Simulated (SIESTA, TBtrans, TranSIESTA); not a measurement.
# Green-function transport: Cu chain with an S atom on top of one atom, part 4 of 6

How does Cu chain with an S atom on top of one atom carry current as the voltage rises? The current runs along the third cell vector; the first and last atoms are layers of the leads.

SIESTA 5.4.2, TranSIESTA 5.4.2 and TBtrans 5.4.2; PBEsol, numerical atomic orbitals (SZP), PseudoDojo norm-conserving files converted to PSML; Green functions with half-infinite leads (the session's first sound run).

So far, transmission at the Fermi level: step 4 (transmission at zero bias) 0.0133; step 6 (bias -0.3 V) 0.106. Also open channels of the lead: step 4 1.000.

In doubt: a PseudoDojo file used here is known to give poor structures and forces, which bears on pressures, cells, forces and phonons.

## 7. The open system under bias, bias -0.6 V

This step: PBEsol, numerical atomic orbitals (SZP), PseudoDojo norm-conserving files converted to PSML; open system by non-equilibrium Green functions (TranSIESTA 5.4.2).

The bias moves on to -0.6 V from the last converged density.

File DEV.fdf:

```
SystemLabel DEV
NumberOfAtoms 14
NumberOfSpecies 2
%block ChemicalSpeciesLabel
  1 29 Cu
  2 16 S
%endblock ChemicalSpeciesLabel
LatticeConstant 1.0 Ang
%block LatticeVectors
  9.000000 0.000000 0.000000
  0.000000 9.000000 0.000000
  0.000000 0.000000 29.900000
%endblock LatticeVectors
AtomicCoordinatesFormat Ang
%block AtomicCoordinatesAndAtomicSpecies
  4.500000 4.500000 1.150000 1
  4.500000 4.500000 3.450000 1
  4.500000 4.500000 5.750000 1
  4.500000 4.500000 8.050000 1
  4.500000 4.500000 10.350000 1
  4.500000 4.500000 12.650000 1
  4.500000 4.500000 14.950000 1
  6.488800 4.500000 14.950000 2
  4.500000 4.500000 17.250000 1
  4.500000 4.500000 19.550000 1
  4.500000 4.500000 21.850000 1
  4.500000 4.500000 24.150000 1
  4.500000 4.500000 26.450000 1
  4.500000 4.500000 28.750000 1
%endblock AtomicCoordinatesAndAtomicSpecies
XC.Functional GGA
XC.Authors PBEsol
PAO.BasisSize SZP
PAO.EnergyShift 0.01 Ry
PAO.SplitNorm 0.15
Mesh.Cutoff 300 Ry
ElectronicTemperature 300 K
Spin non-polarized
MaxSCFIterations 120
SCF.MustConverge true
SCF.DM.Tolerance 0.002
SCF.H.Tolerance 0.03 eV
TS.SCF.DM.Tolerance 0.0001
TS.SCF.H.Tolerance 3.675e-04 Ry
SCF.Mixer.Method Pulay
SCF.Mixer.Weight 0.1
SCF.Mixer.History 4
WriteMullikenPop 1
%block kgrid.MonkhorstPack
  1 0 0 0.0
  0 1 0 0.0
  0 0 6 0.0
%endblock kgrid.MonkhorstPack
%block TS.Elecs
  Left
  Right
%endblock TS.Elecs
%block TS.Elec.Left
  HS ELEC.TSHS
  DM-init bulk
  chemical-potential Left
  semi-inf-direction -A3
  electrode-position 1
  bulk true
  Eta 0.0001 eV
  Out-of-core true
  tbt.Out-of-core false
%endblock TS.Elec.Left
%block TS.Elec.Right
  HS ELEC.TSHS
  DM-init bulk
  chemical-potential Right
  semi-inf-direction +A3
  electrode-position end -1
  bulk true
  Eta 0.0001 eV
  Out-of-core true
  tbt.Out-of-core false
%endblock TS.Elec.Right
%block TS.ChemPots
  Left
  Right
%endblock TS.ChemPots
%block TS.ChemPot.Left
  mu V/2
  contour.eq
    begin
      C-Left
      T-Left
    end
%endblock TS.ChemPot.Left
%block TS.Contour.C-Left
  part circle
  from -130.0 eV + V/2 to -10 kT + V/2
  points 40
  method g-legendre
%endblock TS.Contour.C-Left
%block TS.Contour.T-Left
  part tail
  from prev to inf
  points 10
  method g-fermi
%endblock TS.Contour.T-Left
%block TS.ChemPot.Right
  mu -V/2
  contour.eq
    begin
      C-Right
      T-Right
    end
%endblock TS.ChemPot.Right
%block TS.Contour.C-Right
  part circle
  from -130.0 eV - V/2 to -10 kT - V/2
  points 40
  method g-legendre
%endblock TS.Contour.C-Right
%block TS.Contour.T-Right
  part tail
  from prev to inf
  points 10
  method g-fermi
%endblock TS.Contour.T-Right
TS.Elecs.Neglect.Principal true
TS.Contours.Eq.Pole 2.5 eV
%block TS.Contours.nEq
  neq
%endblock TS.Contours.nEq
%block TS.Contour.nEq.neq
  part line
  from -|V|/2 - 5 kT to |V|/2 + 5 kT
  delta 0.02 eV
  method mid-rule
%endblock TS.Contour.nEq.neq
SaveElectrostaticPotential true
DM.UseSaveDM true
SolutionMethod transiesta
TS.Voltage -0.6 eV
TS.SCF.dQ.Converge false
TS.Contours.nEq.Eta 0.005 eV
```

Run with:

```bash
$ OMP_NUM_THREADS=1 mpirun -n 2 siesta DEV.fdf > main.scf-0.6.out
```

What it wrote:

```text
[...]
initatomlists: Number of atoms, orbitals, and projectors:     14   178   252
siesta: k-grid: Number of k-points = 4
ts: Voltage                                         =   -0.6000 Volts
Attempting to read DM, EDM from TSDE file... Succeeded...
InitMesh: MESH = 96 x 96 x 320 = 2949120
[...]
iscf     Eharris(eV)        E_KS(eV)     FreeEng(eV)     dDmax    Ef(eV) dHmax(eV)
[...]
ts-scf:   13   -79018.525282   -79018.524886   -79018.524886  0.000542 -3.102495  0.027169
ts-q:   100.628    75.638     0.380    75.638     0.381  0.273E-01
[...]
ts-q:   100.628    75.638     0.380    75.638     0.381  0.270E-01
ts-scf:   16   -79018.513737   -79018.513970   -79018.513970  0.000074 -3.102495  0.002668
[...]
SCF Convergence by DM+H criterion
max |DM_out - DM_in|         :     0.0000737903
max |H_out - H_in|      (eV) :     0.0026681787
     Q(TS) - Q(dev)          :     0.0270201250
SCF cycle converged after 16 iterations
Total charge                  [Q]  :    253.02702
Excess charge                [dQ]  :  2.70201E-02
siesta:         Total =  -67250.851779
siesta:         Fermi =      -3.102495
dhscf: Vacuum level (max, mean) =    1.059257    0.183675 eV
Job completed
```

Run time: 26 s. Hardware: 2 MPI ranks of Arm Neoverse V1, shared host; peak memory 0.69 GiB.

Electrostatic, mean over the points within 1.5 Å of the atoms' projections. Potential energy less that at 0 V, bias -0.6 V against z:

```
z (Å)  potential energy less that at 0 V, bias -0.6 V (eV)
    0                                               -0.300
    1                                               -0.294
    2                                               -0.287
    3                                               -0.280
    4                                               -0.274
    5                                               -0.268
    6                                               -0.263
    7                                               -0.260
    8                                               -0.260
    9                                               -0.255
   10                                               -0.253
   11                                               -0.280
   12                                               -0.221
   13                                              -0.0985
   14                                              -0.0186
   15                                               0.0278
   16                                               0.0564
   17                                                0.131
   18                                                0.253
   19                                                0.290
   20                                                0.254
   21                                                0.269
   22                                                0.279
   23                                                0.272
   24                                                0.271
   25                                                0.274
   26                                                0.279
   27                                                0.284
   28                                                0.290
   29                                                0.296
```

The open region is not held to a fixed charge; it ends 0.027 electron over neutrality, which is small.

## 8. Transmission and current under bias, bias -0.6 V

This step: PBEsol, numerical atomic orbitals (SZP), PseudoDojo norm-conserving files converted to PSML; open system by non-equilibrium Green functions (TBtrans 5.4.2).

File TBT.fdf:

```
TS.Voltage -0.6 eV
%block TBT.k
  1 0 0 0.0
  0 1 0 0.0
  0 0 1 0.0
%endblock TBT.k
%block TBT.Contour.line
  from -2.0125 eV to 2.0125 eV
  delta 0.025 eV
  method mid-rule
%endblock TBT.Contour.line
TBT.T.Bulk true
TBT.DOS.Gf true
TBT.T.Eig 3
TBT.Elecs.Eta 0.0001 eV
TBT.DOS.A true
TBT.Current.Orb true
%include DEV.fdf
```

Run with:

```bash
$ OMP_NUM_THREADS=1 mpirun -n 2 tbtrans TBT.fdf > main.tbt-0.6.out
```

What it wrote:

```text
[set-up: chosen lines alone; mixer, timer, moment and ruler lines and repeats of a warning are left out throughout]
                           *  WELCOME TO TBtrans  *
reinit: Reading from file TBT.fdf
reinit: System Label: DEV
tbt: Number of transport k-points = 1
tbt: Electronic temperature (reference)             =  300.0000 K
tbt: Voltage                                        =   -0.6000 Volts
tbt:           >> Electrodes <<
tbt: >> Left
tbt:   Chemical shift                               =   -0.300000 eV
tbt:   Electronic temperature                       =  300.000000 K
[...]
tbt:   Electronic temperature                       =  300.000000 K
tbt:   Electrode self-energy imaginary Eta          =  0.1000E-03 eV
ts:              >> TBtrans contour <<
 Left principal cell is perfect!
 Right principal cell is perfect!
Region (6): [A]-device
  [ 5 -- 10 ]
  [ 1 -- 4 ]
  [ 5 -- 6 ]
  [ 11 -- 14 ]
  [ 9 -- 10 ]
Region (3): [TRI] device region
tbt: [memory] sum of electrode and sparse: 497.883 kB
tbt: Estimated file size of DEV.TBT.nc: 2.500 MB
[...]
Currents (ensure entire Fermi function window):
Left -> Right, V [V] / I [A]: -.600000     V / -.284324E-05 A
Left -> Right, V [V] / P [W]: -.600000     V / -.554905E-06 W
```

Wall time 2.1 s (2 MPI ranks); peak memory 0.19 GiB.

One spin; bias -0.6 V. Table of transmission by energy, zero at the mean Fermi level:

```
energy (eV)  transmission
     -2.000         0.984
     -1.900         0.968
     -1.800         0.348
     -1.700         0.943
     -1.650         0.953
     -1.600         0.946
     -1.500         0.893
     -1.400         0.749
     -1.300          1.20
     -1.200          1.51
     -1.100          1.97
     -1.075          1.98
     -1.000          1.87
     -0.900          1.68
     -0.800          1.52
     -0.700          1.34
     -0.600          1.41
     -0.500          1.48
     -0.475          1.88
     -0.400          1.35
     -0.300         0.166
     -0.200         0.141
     -0.100         0.125
      0.000         0.109
      0.100        0.0885
      0.200        0.0773
      0.300       0.00721
      0.400        0.0163
      0.500        0.0236
      0.600        0.0369
      0.700        0.0653
      0.800         0.125
      0.900         0.240
      1.000         0.430
      1.100         0.666
      1.200         0.862
      1.300         0.967
      1.400         0.997
      1.425         0.997
      1.500         0.989
      1.600         0.968
      1.700         0.946
      1.800         0.925
      1.900         0.907
      2.000         0.892
```

The current is -5.69 μA for both spins, so I/V is 0.122 G0. TBtrans prints one spin, half of that.

## 9. The open system under bias, bias -0.9 V

This step: PBEsol, numerical atomic orbitals (SZP), PseudoDojo norm-conserving files converted to PSML; open system by non-equilibrium Green functions (TranSIESTA 5.4.2).

The bias moves on to -0.9 V from the last converged density.

DEV.fdf: that of step 7 with these lines changed.

```diff
@@ -137,3 +137,3 @@
 SolutionMethod transiesta
-TS.Voltage -0.6 eV
+TS.Voltage -0.9 eV
 TS.SCF.dQ.Converge false
```

Run with:

```bash
$ OMP_NUM_THREADS=1 mpirun -n 2 siesta DEV.fdf > main.scf-0.9.out
```

What it wrote:

```text
[...]
initatomlists: Number of atoms, orbitals, and projectors:     14   178   252
siesta: k-grid: Number of k-points = 4
ts: Voltage                                         =   -0.9000 Volts
Attempting to read DM, EDM from TSDE file... Succeeded...
InitMesh: MESH = 96 x 96 x 320 = 2949120
[...]
iscf     Eharris(eV)        E_KS(eV)     FreeEng(eV)     dDmax    Ef(eV) dHmax(eV)
[...]
ts-scf:   23   -79018.376383   -79018.377540   -79018.377540  0.000622 -3.102495  0.005410
ts-q:   100.631    75.638     0.380    75.638     0.379  0.286E-01
[...]
ts-q:   100.632    75.638     0.380    75.638     0.379  0.291E-01
ts-scf:   26   -79018.377908   -79018.377545   -79018.377545  0.000089 -3.102495  0.003821
[...]
SCF Convergence by DM+H criterion
max |DM_out - DM_in|         :     0.0000890123
max |H_out - H_in|      (eV) :     0.0038205154
     Q(TS) - Q(dev)          :     0.0291004737
SCF cycle converged after 26 iterations
Total charge                  [Q]  :    253.02910
Excess charge                [dQ]  :  2.91005E-02
siesta:         Total =  -67250.715354
siesta:         Fermi =      -3.102495
dhscf: Vacuum level (max, mean) =    1.090279    0.188443 eV
Job completed
```

The job ended after 38 s (2 MPI ranks; peak memory 0.72 GiB).

Electrostatic, mean over the points within 1.5 Å of the atoms' projections. Potential energy less that at 0 V, bias -0.9 V against z:

z (Å), potential energy less that at 0 V, bias -0.9 V (eV) and a bar from the least value:
```
        0     -0.450 
        1     -0.440 
        2     -0.430 #
        3     -0.420 #
        4     -0.410 #
        5     -0.400 ##
        6     -0.392 ##
        7     -0.388 ##
        8     -0.387 ##
        9     -0.379 ##
       10     -0.382 ##
       11     -0.418 #
       12     -0.325 ####
       13     -0.151 ##########
       14     -0.026 ##############
       15      0.053 #################
       16      0.088 ##################
       17      0.172 #####################
       18      0.376 ############################
       19      0.432 ##############################
       20      0.380 ############################
       21      0.407 #############################
       22      0.423 #############################
       23      0.411 #############################
       24      0.409 #############################
       25      0.412 #############################
       26      0.419 #############################
       27      0.427 #############################
       28      0.435 ##############################
       29      0.444 ##############################
```

The open region is not held to a fixed charge; it ends 0.029 electron over neutrality, which is small.

## 10. The series together

The runs compared:

```
bias (V)  excess charge of the open region (e)
    -0.9                                0.0291
    -0.6                                 0.027
    -0.3                                0.0259
```

The runs together. Potential energy less that at 0 V against z:

```
z (Å)  -0.9 (eV)  -0.6 (eV)  -0.3 (eV)
    0     -0.450     -0.300     -0.150
    1     -0.440     -0.294     -0.147
    2     -0.430     -0.287     -0.143
    3     -0.420     -0.280     -0.140
    4     -0.410     -0.274     -0.137
    5     -0.400     -0.268     -0.134
    6     -0.392     -0.263     -0.131
    7     -0.388     -0.260     -0.130
    8     -0.387     -0.260     -0.130
    9     -0.379     -0.255     -0.128
   10     -0.382     -0.253     -0.128
   11     -0.418     -0.280     -0.138
   12     -0.325     -0.221     -0.115
   13     -0.151    -0.0985    -0.0646
   14    -0.0259    -0.0186    -0.0239
   15     0.0525     0.0278    -0.0107
   16     0.0883     0.0564     0.0160
   17      0.172      0.131     0.0617
   18      0.376      0.253      0.127
   19      0.432      0.290      0.148
   20      0.380      0.254      0.126
   21      0.407      0.269      0.134
   22      0.423      0.279      0.139
   23      0.411      0.272      0.136
   24      0.409      0.271      0.135
   25      0.412      0.274      0.137
   26      0.419      0.279      0.139
   27      0.427      0.284      0.142
   28      0.435      0.290      0.145
   29      0.444      0.296      0.148
```

## 11. Transmission and current under bias, bias -0.9 V

This step: PBEsol, numerical atomic orbitals (SZP), PseudoDojo norm-conserving files converted to PSML; open system by non-equilibrium Green functions (TBtrans 5.4.2).

TBT.fdf: that of step 8 with these lines changed.

```diff
@@ -1,2 +1,2 @@
-TS.Voltage -0.6 eV
+TS.Voltage -0.9 eV
 %block TBT.k
```

Run with:

```bash
$ OMP_NUM_THREADS=1 mpirun -n 2 tbtrans TBT.fdf > main.tbt-0.9.out
```

What it wrote:

```text
[set-up: chosen lines alone; mixer, timer, moment and ruler lines and repeats of a warning are left out throughout]
                           *  WELCOME TO TBtrans  *
reinit: Reading from file TBT.fdf
reinit: System Label: DEV
tbt: Number of transport k-points = 1
tbt: Electronic temperature (reference)             =  300.0000 K
tbt: Voltage                                        =   -0.9000 Volts
tbt:           >> Electrodes <<
tbt: >> Left
tbt:   Chemical shift                               =   -0.450000 eV
tbt:   Electronic temperature                       =  300.000000 K
[...]
tbt:   Electronic temperature                       =  300.000000 K
tbt:   Electrode self-energy imaginary Eta          =  0.1000E-03 eV
ts:              >> TBtrans contour <<
 Left principal cell is perfect!
 Right principal cell is perfect!
Region (6): [A]-device
  [ 5 -- 10 ]
  [ 1 -- 4 ]
  [ 5 -- 6 ]
  [ 11 -- 14 ]
  [ 9 -- 10 ]
Region (3): [TRI] device region
tbt: [memory] sum of electrode and sparse: 497.883 kB
tbt: Estimated file size of DEV.TBT.nc: 2.500 MB
[...]
Currents (ensure entire Fermi function window):
Left -> Right, V [V] / I [A]: -.900000     V / -.412405E-05 A
Left -> Right, V [V] / P [W]: -.900000     V / -.123847E-05 W
```

Run time: 2.1 s. Hardware: 2 MPI ranks; peak memory 0.2 GiB.

One spin; bias -0.9 V. The transmission by energy, zero at the mean Fermi level:

```
energy (eV)  transmission
     -2.000         0.988
     -1.900         0.977
     -1.800         0.460
     -1.700         0.931
     -1.650         0.937
     -1.600         0.928
     -1.500         0.871
     -1.400         0.704
     -1.300         0.185
     -1.200         0.625
     -1.100          1.88
     -1.000          1.72
     -0.900          1.57
     -0.800          1.20
     -0.700          1.28
     -0.600          1.50
     -0.550          1.84
     -0.500          1.76
     -0.400         0.159
     -0.300         0.157
     -0.200         0.138
     -0.100         0.118
      0.000         0.100
      0.100        0.0862
      0.200        0.0796
      0.300        0.0698
      0.400        0.0341
      0.500        0.0111
      0.600        0.0271
      0.700        0.0548
      0.800         0.111
      0.900         0.219
      1.000         0.402
      1.100         0.637
      1.200         0.842
      1.300         0.957
      1.400         0.993
      1.425         0.994
      1.500         0.987
      1.600         0.966
      1.700         0.941
      1.800         0.918
      1.900         0.898
      2.000         0.879
```

The current is -8.25 μA for both spins, so I/V is 0.118 G0. TBtrans prints one spin, half of that.

## 12. Comparing the runs

The runs compared:

```
bias (V)  current (A, both spins)
    -0.9                 -8.25e-6
    -0.6                 -5.69e-6
    -0.3                 -2.55e-6
```

The runs together. Table of transmission by energy, zero at the mean Fermi level:

```
energy (eV)    -0.9     -0.6    -0.3
     -2.000   0.988    0.984   0.984
     -1.900   0.977    0.968   0.939
     -1.800   0.460    0.348   0.667
     -1.700   0.931    0.943   0.954
     -1.650   0.937    0.953   0.965
     -1.600   0.928    0.946   0.953
     -1.500   0.871    0.893   0.865
     -1.400   0.704    0.749    1.94
     -1.350   0.506    0.588    2.08
     -1.300   0.185     1.20    1.95
     -1.200   0.625     1.51    1.50
     -1.100    1.88     1.97    1.76
     -1.075    1.86     1.98    1.79
     -1.000    1.72     1.87    1.80
     -0.900    1.57     1.68    1.70
     -0.800    1.20     1.52    1.47
     -0.700    1.28     1.34    1.53
     -0.600    1.50     1.41    1.44
     -0.550    1.84     1.50    1.72
     -0.525    1.58     1.56    1.75
     -0.500    1.76     1.48    1.73
     -0.475   0.813     1.88    1.46
     -0.400   0.159     1.35    1.39
     -0.300   0.157    0.166    1.08
     -0.200   0.138    0.141   0.694
     -0.100   0.118    0.125  0.0889
      0.000   0.100    0.109   0.106
      0.100  0.0862   0.0885  0.0264
      0.200  0.0796   0.0773  0.0201
      0.300  0.0698  0.00721  0.0228
      0.400  0.0341   0.0163  0.0250
      0.500  0.0111   0.0236  0.0314
      0.600  0.0271   0.0369  0.0469
      0.700  0.0548   0.0653  0.0812
      0.800   0.111    0.125   0.152
      0.900   0.219    0.240   0.286
      1.000   0.402    0.430   0.492
      1.100   0.637    0.666   0.725
      1.200   0.842    0.862   0.898
      1.300   0.957    0.967   0.981
      1.400   0.993    0.997   0.999
      1.425   0.994    0.997   0.998
      1.500   0.987    0.989   0.988
      1.600   0.966    0.968   0.967
      1.700   0.941    0.946   0.946
      1.800   0.918    0.925   0.927
      1.900   0.898    0.907   0.912
      2.000   0.879    0.892   0.899
```

## 13. The I-V curve

This step: PBEsol, numerical atomic orbitals (SZP), PseudoDojo norm-conserving files converted to PSML; open system by non-equilibrium Green functions (SIESTA post-processed).

The currents of all voltages are gathered, beside the estimate that a fixed zero-bias T(E) would give.

Current through one cell, both spins against bias:

```
bias (V)  self-consistent (μA)  from the zero-bias transmission (μA)
   0.000                     0                                     0
  -0.300                 -2.55                                 -5.07
  -0.600                 -5.69                                 -15.0
  -0.900                 -8.25                                 -30.5
```

(Part 4 of 6 ends here.)

[Logs are printed without paths, hosts, clocks, repeated set-up lines and the standing remarks that a program may print on its own settings, such as how far it seeks lower states.]

[Hosts, paths, dates, database ids (printed as entryN), source tags and the programs' standing remarks are cut or masked in the printed files.]

[The hand estimate by Mott's formula is printed only where it lies within 25 % of the full integral.]
